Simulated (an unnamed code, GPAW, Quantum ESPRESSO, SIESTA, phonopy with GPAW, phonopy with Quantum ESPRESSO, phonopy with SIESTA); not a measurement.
**NbTe2 (P-6m2): modes at Γ in several programs**

Aim: the zone-centre modes of NbTe2 (P-6m2) from the forces on displaced atoms, in more than one program.

Calculated with the unnamed code; DFT LDA, scalar-relativistic, plane waves, PAW (first level).

### Step 1. Starting point

The cell holds 3 atoms: 1 Nb and 2 Te. Cell: a = 3.670 Å, b = 3.670 Å, c = 20.000 Å, α = 90.0°, β = 90.0°, γ = 120.0°. Vacuum lies along c.

### Step 2. A probe with smearing

A cheap run with smearing and empty bands tells whether the crystal has a gap, which sets the smearing width and the k meshes later on.

input.yaml reads:

```yaml
crystal:
  lattice:
    - [3.67, 0.0, 0.0]
    - [-1.835, 3.17831, 0.0]
    - [0.0, 0.0, 20.0]
  atoms:
    - { symbol: Nb, position: [0.333333, 0.666667, 0.5] }
    - { symbol: Te, position: [0.666667, 0.333333, 0.59] }
    - { symbol: Te, position: [0.666667, 0.333333, 0.41] }
  periodic: [true, true, false]
kpoints:
  mp_grid: { grid: [6, 6, 1] }
hamiltonian:
  xc: lda
scf:
  occupations: { method: gaussian, width: 0.1 }
output:
  forces: true
  stress: true
  eigenvalues: true
```

Launch:

```
> dft run input.yaml --threads 2 --pin off --max-ram 5120MiB --backend cpu --events-out ev --progress --plain --runs-dir out
```

Numbers of over 12 decimals in the logs are rounded to 6 here.

The log of the run:

```text
Warning: crystal.periodic: the lattice vector that does not repeat stood 0.000° off the slab's normal, 20.000 Å along it as the deck builds it. The run solves the slab on a vector along the normal, 31.000 Å long, with every atom where it was (on the deck's vector they left 16.40 Å outside them, and the widest stretch free of ions among them is 1.80 Å). A fractional position that the run reports is one of the run's ce [...]
Warning: the atoms were moved onto the symmetric positions of the space group found under crystal.symmetry.tolerance 1.0e-5 (fractional; no operation is sought that the atoms, as they stand in a round, miss by more than twice it, and no atom is moved by as much as it), and the run uses the moved positions. Before a round's move an operation carried an atom to 4.89e-6 Å from where it should land, the largest such dist [...]
[...]
E_core_change = 1.783017  (= ΣΔE_core)
  E_smearing   = -0.019125  (= −TS)
  E_closure    = 0.000000  (closes the sum)
  Σ components = -18098.088917   (vs F -18098.088917, Δ=0.00e0)
--- Forces (eV/Å), atoms counted from 1 ---
  atom   1  Nb     0.00000000    -0.00000000     0.00000000
  atom   2  Te    -0.00000000    -0.00000000    -0.01210344
  atom   3  Te    -0.00000000    -0.00000000     0.01210344
  max |Σ_I F_I| component: 3.01e-17 eV/Å
--- 2D stress c σ (N/m, compression-positive) ---
       -1.670920       0.000000       0.000000
        0.000000      -1.670920       0.000000
        0.000000       0.000000       0.000000
  P = ½ c Tr σ = -1.6709 N/m
--- Band table (eV; the first three rows and the last of 7) ---
  k-point 0: bands = [... 19 lower, -6.5963, -5.8171, -5.8171, -5.0158, -2.2620, -2.2620, -1.9576, -1.9576]
  k-point 1: bands = [... 19 lower, -6.4534, -6.2920, -5.8819, -5.1879, -2.9937, -2.7970, -2.4871, -1.8401]
  k-point 2: bands = [... 19 lower, -6.9940, -6.3630, -5.9061, -5.7334, -3.1865, -3.1375, -2.2217, -1.3429]
  k-point 6: bands = [... 19 lower, -7.9886, -7.7824, -6.6015, -4.8231, -3.7442, -2.6601, -2.2087, -0.8913]
[key lines of the parts left out:]
SCF converged after 7 iterations
Free energy (F): -18098.088917 eV
Fermi energy:    -5.276484 eV
```

Wall time 3.3 s (2 threads of Arm Neoverse V1, shared host); peak memory 0.45 GiB.

Worked out from the results:

```yaml
gap_on_the_k_mesh: 0 eV
area_per_atom: 3.888 Å²
```

No gap opens on this mesh, so smearing is kept.

### Step 3. Relaxing the cell and atoms

Harmonic phonons need atoms free of forces, and the cell at zero pressure is wanted, so the reference level first brings cell and atoms to rest.

Edit input.yaml of step 2 so:

```diff
@@ -11,3 +11,3 @@
 kpoints:
-  mp_grid: { grid: [6, 6, 1] }
+  mp_grid: { grid: [12, 12, 1] }
 hamiltonian:
@@ -20 +20,6 @@
   eigenvalues: true
+relax:
+  adjacent_minimum: "off"
+  f_tol: 0.005
+  max_steps: 80
+  cell: { stress_2d_tol: 0.02 }
```

The log of the run:

```text
[...]
Crystal: 3 atoms, lattice volume = 361.596 Å³
Basis set: ecut = 420 eV, 7039 PW (Γ)
Bands: 27, of which v1, the nominal top of the filled ones, is band 23 counted from 1 (22 counted from 0)
Symmetry: 12 space group operations
[...]
k-points: 19 of 144 (time reversal used)
[...]
SCF iter   1: F=—  HF=-18098.101370 eV  |F-HF|=—  |Δ(HF+E_count)|=         —  Δρ=3.85e-3  dr2=1.27e-1  ethr=1.77e-3  ⟨swp⟩=14.1  Hψ=3691  notcnv=0
[...]
SCF iter   7: F=-18098.087125 eV  HF=-18098.087125 eV  |F-HF|=6.53e-8  |Δ(HF+E_count)|=   3.15e-7  Δρ=2.70e-6  dr2=2.43e-8  ethr=2.22e-10  ⟨swp⟩=12.8  Hψ=3229  notcnv=0
SCF 1 converged in 7 iterations: F = -18098.087125 eV  dr2 = 2.43e-8
[...]
relax step   1: F+E_penalty+E_count = -18098.08712464 eV  Δ(F+E_penalty+E_count) = +0.000e0 eV  max|allowed force component| = 1.395e-2 eV/Å  Δτ_max = 0.0000 Å  P = -1.752 N/m  Ω = 361.596 Å³  fix = [c, alpha, beta]  reactions: c -0.000 N/m  (7 SCF iters, dr2 threshold 1.00e-7 eV, accepted)
[...]
relax step   2: F+E_penalty+E_count = -18098.11431968 eV  Δ(F+E_penalty+E_count) = -2.720e-2 eV  max|allowed force component| = 1.155e-1 eV/Å  Δτ_max = 0.0467 Å  P = -0.295 N/m  Ω = 345.537 Å³  energy of the carried Pulay correction = +7.597e-4 eV  fix = [c, alpha, beta]  reactions: c -0.000 N/m  (7 SCF iters, dr2 threshold 3.00e-7 eV, accepted)
[...]
relax step   4: F+E_penalty+E_count = -18098.11551492 eV  Δ(F+E_penalty+E_count) = -1.195e-3 eV  max|allowed force component| = 5.946e-3 eV/Å  Δτ_max = 0.0097 Å  P = +0.004 N/m  Ω = 345.505 Å³  energy of the carried Pulay correction = +7.612e-4 eV  fix = [c, alpha, beta]  reactions: c +0.000 N/m  (11 SCF iters, accepted)
[...]
relax step   6: F+E_penalty+E_count = -18098.11478281 eV  Δ(F+E_penalty+E_count) = +7.311e-4 eV  max|allowed force component| = 3.282e-4 eV/Å  Δτ_max = 0.0000 Å  P = +0.003 N/m  Ω = 345.680 Å³  fix = [c, alpha, beta]  reactions: c +0.000 N/m  stress off target by 3.18e-3 N/m on what of the cell is left free  SCF on the basis re-selected at this cell (its energy is not comparable with the rows above)  (7 SCF iters)
basis re-selected at this cell: Δ(F+E_penalty+E_count) = +7.311e-4 eV, ΔP = -0.002 N/m vs the last step (what re-selecting the basis moved, of the pressure what is left beyond the Pulay correction that the steps carried, after the strain that the cell walked since its last selection, with what the two solves' SCF thresholds leave and, on support functions, any second-order correction that the steps lacked; it is no measure of the basis error at this ecutwfc). The dense FFT grid was sized anew with the basis: this SCF ran on 24×24×216 points, the steps before it on 25×25×216, so part of this shift can come from that change (see relax.cell in the input reference). [rest of the remark cut]
SCF converged after 7 iterations
Free energy (F): -18098.114783 eV
[...]
Internal energy: -18098.093574 eV  (E = F + TS)
E sigma→0 (E₀):  -18098.104179 eV
Entropy (-TS):   -0.021208 eV (-7.069 meV/atom)
Fermi energy:    -5.241439 eV
[...]
--- Forces (eV/Å), atoms counted from 1 ---
  atom   1  Nb     0.00000000     0.00000000     0.00000000
  atom   2  Te    -0.00000000    -0.00000000     0.00032824
  atom   3  Te     0.00000000    -0.00000000    -0.00032824
  max |Σ_I F_I| component: 1.16e-17 eV/Å
--- 2D stress c σ (N/m, compression-positive) ---
        0.003182       0.000000       0.000000
        0.000000       0.003182       0.000000
        0.000000       0.000000       0.000000
  P = ½ c Tr σ = 0.0032 N/m
--- Band table (eV; the first three rows and the last of 19) ---
  k-point 0: bands = [... 19 lower, -6.4864, -5.5555, -5.5555, -5.1309, -1.9978, -1.9978, -1.7304, -1.7304]
  k-point 1: bands = [... 19 lower, -6.4094, -5.7081, -5.5980, -5.1381, -2.2986, -2.2344, -1.9042, -1.8693]
  k-point 2: bands = [... 19 lower, -6.1962, -6.0693, -5.8537, -5.2311, -2.9429, -2.6037, -2.2961, -1.5892]
  k-point 18: bands = [... 19 lower, -7.9135, -7.8821, -6.6793, -4.7372, -3.3918, -2.7151, -1.9934, -0.5791]
--- Relaxed structure (5 steps of the walk, 4 accepted, 1 SCFs on fresh bases) ---
  F+E_penalty+E_count = -18098.11478281 eV   max|allowed force component| = 3.282e-4 eV/Å   (the final SCF, on the basis selected at the relaxed cell)
  cell:  # Å, volume = 345.6800 Å³
    - [3.588318, 0, 0.0]
    - [-1.794159, 3.107575, 0.0]
    - [0.0, 0.0, 31.0]
  atoms:
    - { symbol: Nb, position: [0.333333, 0.666667, 0.322581] }
    - { symbol: Te, position: [0.666667, 0.333333, 0.381805] }
    - { symbol: Te, position: [0.666667, 0.333333, 0.263356] }
```

Elapsed: 65 s, on 2 threads; peak memory 0.57 GiB; 2.2 min of CPU time.

The steps of the relaxation:

```csv
step,energy less that of the first step (eV),largest force component (eV/Å),volume (Å³)
1,0.0000,0.0140,361.60
2,-0.0272,0.1155,345.54
3,-0.0164,0.3715,343.00
4,-0.0284,0.0059,345.51
5,-0.0284,0.0002,345.68
6*,-0.0277,0.0003,345.68
```

Relaxation steps marked * repeat the geometry before them on a plane-wave basis chosen anew for their cell, so energy and pressure can jump there. Relaxation step 3 was tried and not accepted.

Forces are held to the 12 operations that the run works with; a distortion that breaks them can't arise in this run.

```csv
cell as run,before,after,change
a (Å),3.670,3.588,-2.2 %
b (Å),3.670,3.588,-2.2 %
```

The atoms that moved most (Å, along periodic axes as changes of fractional coordinates times the final cell, across vacuum about the mean position):

```csv
atom,dx,dy,dz,length
Te2,0.000,0.000,0.036,0.036
Te3,0.000,0.000,-0.036,0.036
```

The relaxed structure:

```cif
data_structure
_symmetry_space_group_name_H-M 'P 1'
_symmetry_Int_Tables_number 1
_cell_length_a 3.5883
_cell_length_b 3.5883
_cell_length_c 31.0000
_cell_angle_alpha 90.000
_cell_angle_beta 90.000
_cell_angle_gamma 120.000
_cell_volume 345.68
loop_
_atom_site_label
_atom_site_type_symbol
_atom_site_fract_x
_atom_site_fract_y
_atom_site_fract_z
_atom_site_occupancy
Nb1 Nb 0.33333 0.66667 0.32258 1
Te2 Te 0.66667 0.33333 0.38181 1
Te3 Te 0.66667 0.33333 0.26336 1
```

Worked out from the results:

```yaml
area_per_atom: 3.717 Å²
```

### Step 4. Tight relaxation

Linear response wants forces and stress near zero, so the relaxation is tightened. Mesh or smearing change with it, which can move the cell a little.

input.yaml reads:

```yaml
crystal:
  lattice:
    - [3.5883184997, 0.0, 0.0]
    - [-1.7941592498, 3.1075749776, 0.0]
    - [0.0, 0.0, 31.0]
  atoms:
    - { symbol: Nb, position: [0.3333333333, 0.6666666667, 0.3225806452] }
    - { symbol: Te, position: [0.6666666667, 0.3333333333, 0.3818054981] }
    - { symbol: Te, position: [0.6666666667, 0.3333333333, 0.2633557922] }
  periodic: [true, true, false]
kpoints:
  mp_grid: { grid: [12, 12, 1] }
hamiltonian:
  xc: lda
scf:
  occupations: { method: methfessel_paxton, width: 0.15 }
output:
  forces: true
  stress: true
  eigenvalues: true
  write_density: true
  write_potential: true
  elf: true
  volumetric_format: npy
relax:
  adjacent_minimum: "off"
  f_tol: 0.001
  max_steps: 60
  cell: { stress_2d_tol: 0.002 }
```

The log of the run:

```text
[...]
Crystal: 3 atoms, lattice volume = 345.680 Å³
Basis set: ecut = 420 eV, 6637 PW (Γ)
Bands: 27, of which v1, the nominal top of the filled ones, is band 23 counted from 1 (22 counted from 0)
Symmetry: 12 space group operations
[...]
k-points: 19 of 144 (time reversal used)
[...]
SCF iter   1: F=—  HF=-18098.126573 eV  |F-HF|=—  |Δ(HF+E_count)|=         —  Δρ=4.24e-3  dr2=1.69e-1  ethr=1.77e-3  ⟨swp⟩=13.6  Hψ=3585  notcnv=0
[...]
SCF iter   7: F=-18098.105446 eV  HF=-18098.105446 eV  |F-HF|=3.56e-7  |Δ(HF+E_count)|=   1.96e-6  S|Δr|=    0.00e0  Δρ=4.67e-6  dr2=5.17e-8  ethr=2.22e-10  ⟨swp⟩=20.1  Hψ=6156  notcnv=0
SCF 1 converged in 7 iterations: F = -18098.105446 eV  dr2 = 5.17e-8
[...]
relax step   1: F+E_penalty+E_count = -18098.10544630 eV  Δ(F+E_penalty+E_count) = +0.000e0 eV  max|allowed force component| = 6.684e-3 eV/Å  Δτ_max = 0.0000 Å  P = +0.031 N/m  Ω = 345.680 Å³  fix = [c, alpha, beta]  reactions: c +0.000 N/m  (7 SCF iters, dr2 threshold 1.00e-7 eV, accepted)
[...]
relax step   2: F+E_penalty+E_count = -18098.10543723 eV  Δ(F+E_penalty+E_count) = +9.067e-6 eV  max|allowed force component| = 1.414e-2 eV/Å  Δτ_max = 0.0029 Å  P = +0.048 N/m  Ω = 346.094 Å³  energy of the carried Pulay correction = -2.034e-5 eV  fix = [c, alpha, beta]  reactions: c +0.000 N/m  (6 SCF iters, dr2 threshold 2.79e-9 eV, accepted)
[...]
relax step   5: F+E_penalty+E_count = -18098.10547690 eV  Δ(F+E_penalty+E_count) = -2.608e-5 eV  max|allowed force component| = 4.435e-5 eV/Å  Δτ_max = 0.0000 Å  P = +0.001 N/m  Ω = 346.197 Å³  fix = [c, alpha, beta]  reactions: c +0.000 N/m  stress off target by 1.04e-3 N/m on what of the cell is left free  SCF on the basis re-selected at this cell (its energy is not comparable with the rows above)  (8 SCF iters)
basis re-selected at this cell: Δ(F+E_penalty+E_count) = -2.608e-5 eV, ΔP = -0.000 N/m vs the last step (what re-selecting the basis moved, of the pressure what is left beyond the Pulay correction that the steps carried, after the strain that the cell walked since its last selection, with what the two solves' SCF thresholds leave and, on support functions, any second-order correction that the steps lacked; it is no measure of the basis error at this ecutwfc). The dense FFT grid was sized anew with the basis: this SCF ran on 25×25×216 points, the steps before it on 24×24×216, so part of this shift can come from that change (see relax.cell in the input reference). [rest of the remark cut]
WARN: The output density's exchange-correlation potential varies sharply where the density is thin. Do not read a vacuum level from v_tot or v_xc, or from such a field of the output density. On a cell that repeats whose density bears no net charge and no dipole along the vacuum's axis use v_es (v_loc + v_h of the components); under efield.dipole_correction with no amplitude use v_es + v_field, which holds any externa [...]
SCF converged after 8 iterations
Stability not checked: this state was not tested for a lower state beside it, because cold or Methfessel-Paxton smearing, or corrected tetrahedra, fill the levels in a way that the test cannot read (fill_not_monotonic; see scf.lower_state_search)
Free energy (F): -18098.105477 eV
[...]
Internal energy: -18098.099416 eV  (E = F + TS)
E sigma→0 (E₀):  -18098.103962 eV
Entropy (-TS):   -0.006061 eV (-2.020 meV/atom)
Fermi energy:    -5.243004 eV
[...]
--- Forces (eV/Å), atoms counted from 1 ---
  atom   1  Nb    -0.00000000     0.00000000     0.00000000
  atom   2  Te    -0.00000000    -0.00000000    -0.00004435
  atom   3  Te    -0.00000000    -0.00000000     0.00004435
  max |Σ_I F_I| component: 2.54e-17 eV/Å
--- 2D stress c σ (N/m, compression-positive) ---
        0.001044      -0.000000       0.000000
       -0.000000       0.001044       0.000000
        0.000000       0.000000       0.000000
  P = ½ c Tr σ = 0.0010 N/m
--- Band table (eV; the first three rows and the last of 19) ---
  k-point 0: bands = [... 19 lower, -6.4951, -5.5641, -5.5641, -5.1235, -2.0034, -2.0034, -1.7336, -1.7336]
  k-point 1: bands = [... 19 lower, -6.4183, -5.7163, -5.6033, -5.1315, -2.3032, -2.2356, -1.9071, -1.8747]
  k-point 2: bands = [... 19 lower, -6.2054, -6.0765, -5.8520, -5.2268, -2.9406, -2.6072, -2.2986, -1.5938]
  k-point 18: bands = [... 19 lower, -7.9148, -7.8746, -6.6733, -4.7387, -3.4041, -2.7086, -1.9975, -0.5856]
--- Relaxed structure (4 steps of the walk, 4 accepted, 1 SCFs on fresh bases) ---
[...]
cell:  # Å, volume = 346.1968 Å³
    - [3.591000, -2.8889031222357528e-11, 0.0]
    - [-1.795500, 3.109897, 0.0]
    - [0.0, 0.0, 31.0]
  atoms:
    - { symbol: Nb, position: [0.333333, 0.666667, 0.322581] }
    - { symbol: Te, position: [0.666667, 0.333333, 0.381743] }
    - { symbol: Te, position: [0.666667, 0.333333, 0.263419] }
```

Wall time 51 s (2 threads); peak memory 0.56 GiB; 1.7 min of CPU time.

Little changed from the start: no atom moved by 0.005 Å and no cell edge by 0.1 %.

Worked out from the results:

```yaml
area_per_atom: 3.723 Å²
```

### Step 5. Reference phonons by linear response

Linear response needs no supercell and no finite shift, so it serves as the reference.

input.yaml reads:

```yaml
crystal:
  lattice:
    - [3.5909998551, 0.0, 0.0]
    - [-1.7954999275, 3.1098970995, 0.0]
    - [0.0, 0.0, 31.0]
  atoms:
    - { symbol: Nb, position: [0.3333333333, 0.6666666667, 0.3225806452] }
    - { symbol: Te, position: [0.6666666667, 0.3333333333, 0.3817425463] }
    - { symbol: Te, position: [0.6666666667, 0.3333333333, 0.263418744] }
  periodic: [true, true, false]
kpoints:
  mp_grid: { grid: [12, 12, 1] }
hamiltonian:
  xc: lda
scf:
  occupations: { method: fermi_dirac, width: 0.1 }
output:
  eigenvalues: true
phonons:
  method: dfpt
```

The log of the run:

```text
Warning: crystal.symmetry: narrowed to the stabiliser of the run's FFT grids — unitary ops 12 → 6. A phonons.method: dfpt run fills in the rows of the dynamical matrix that it does not solve by its symmetry operations, which is exact only for operations that map its FFT grids onto themselves: filled in by any other, the frequencies could depend on the order in which like atoms are typed, or, by more than the grids' own error, on where the crystal sits among the grids' points. Excluded: 6 operations. The run can therefore solve more perturbations, solve them on more k-points, or both, and cost more. [rest of the remark cut]
[...]
Crystal: 3 atoms, lattice volume = 346.197 Å³
Basis set: ecut = 420 eV, 6655 PW (Γ), exchange–correlation on 50×50×432 points (8 copies of the dense FFT grid, shifted against one another)
Bands: 27, of which v1, the nominal top of the filled ones, is band 23 counted from 1 (22 counted from 0)
Symmetry: 12 space group operations
k-points: 43 of 144 (irreducible under 2 space group operations, time reversal used)
[...]
SCF iter   1: F=—  HF=-18098.181881 eV  |F-HF|=—  |Δ(HF+E_count)|=         —  Δρ=4.12e-3  dr2=1.59e-1  ethr=1.77e-3  ⟨swp⟩=14.2  Hψ=8338  notcnv=0
[...]
SCF iter  10: F=-18098.163418 eV  HF=-18098.163418 eV  |F-HF|=2.18e-10  |Δ(HF+E_count)|=   1.49e-9  Δρ=3.61e-8  dr2=4.68e-12  ethr=1.00e-12  ⟨swp⟩=13.1  Hψ=9740  notcnv=0
SCF 1 converged in 10 iterations: F = -18098.163418 eV  dr2 = 4.68e-12
[...]
DFPT response loops at Γ: preconditioner auto → none (partly filled bands, converged f_vac=0.747); β = 0.50; Broyden in place of MSR1
SCF converged after 10 iterations
Free energy (F): -18098.163418 eV
[...]
Internal energy: -18098.061452 eV  (E = F + TS)
E sigma→0 (E₀):  -18098.112435 eV
Entropy (-TS):   -0.101966 eV (-33.989 meV/atom)
Fermi energy:    -5.251065 eV
[...]
--- Band table (eV; the first three rows and the last of 43) ---
  k-point 0: bands = [... 19 lower, -6.5075, -5.5804, -5.5804, -5.1362, -2.0210, -2.0210, -1.7509, -1.7509]
  k-point 1: bands = [... 19 lower, -6.4310, -5.7327, -5.6203, -5.1443, -2.3197, -2.2513, -1.9241, -1.8919]
  k-point 2: bands = [... 19 lower, -6.2188, -6.0932, -5.8699, -5.2396, -2.9544, -2.6218, -2.3146, -1.6104]
  k-point 42: bands = [... 19 lower, -7.7936, -7.6097, -6.4074, -5.1067, -3.1722, -2.6332, -2.5509, -0.9937]
--- Phonons (Γ-DFPT): 6 representative perturbations + reference, on 43 of 144 k-points (Σ response iterations 31) ---
  ASR residual: 1.919e-4 → 0.000e0 eV/Å²; symmetrization residual: 1.115e-4 eV/Å²
  The last average, over the group as it would stand without the narrowing to the FFT grids, took up to 2.962e-6 eV/Å² of the zone centre's force constants
  ASR residual per site (eV/Å²): 1.92e-4 5.14e-5 6.17e-5
  Γ frequencies (cm⁻¹): 0.00 0.00 0.00 93.97 93.97 157.47 197.03 197.03 254.15
  non-analytic LO–TO correction: not included (Born effective charges unavailable; polar crystals: no LO–TO splitting at Γ)
```

The job ended after 3.6 min (2 threads; peak memory 1.5 GiB; 7.1 min of CPU time).

Numbers from this step:

```
sum-rule residual before enforcement             : 1.92e-4 eV/Å²
highest optical zone-centre mode (no LO-TO term) : 254.2 cm⁻¹
lowest optical zone-centre mode                  : 93.97 cm⁻¹
```

No LO-TO term; unit eigenvectors of the mass-weighted matrix. The modes at Γ (shares of kinetic energy by element, %):

```csv
mode,frequency (cm⁻¹),Nb %,Te %
1,0.0,27,73
2,0.0,27,73
3,0.0,27,73
4,94.0,0,100
5,94.0,0,100
6,157.5,0,100
7,197.0,73,27
8,197.0,73,27
9,254.1,73,27
```

Displacements in mode 4 (94.0 cm⁻¹), the largest set to 1:
```
Nb1  0.00  0.00  0.00
Te2 -0.13  1.00  0.00
Te3  0.13 -1.00  0.00
```

Displacements in mode 6 (157.5 cm⁻¹), the largest set to 1:
```
Nb1  0.00  0.00  0.00
Te2  0.00  0.00 -1.00
Te3  0.00  0.00  1.00
```

The lowest optical mode at Γ lies at 94 cm⁻¹.

(Part 1 of 3 ends here.)

[Host names and launcher messages were left out of these logs when they were recorded.]

[Logs are printed without paths, hosts, clocks, repeated set-up lines and the standing remarks that a program may print on its own settings, such as how far it seeks lower states.]

[Hosts, paths, dates, database ids (printed as entryN), source tags and the programs' standing remarks are cut or masked in the printed files.]

[This study's Quantum ESPRESSO runs used version 7.5.]
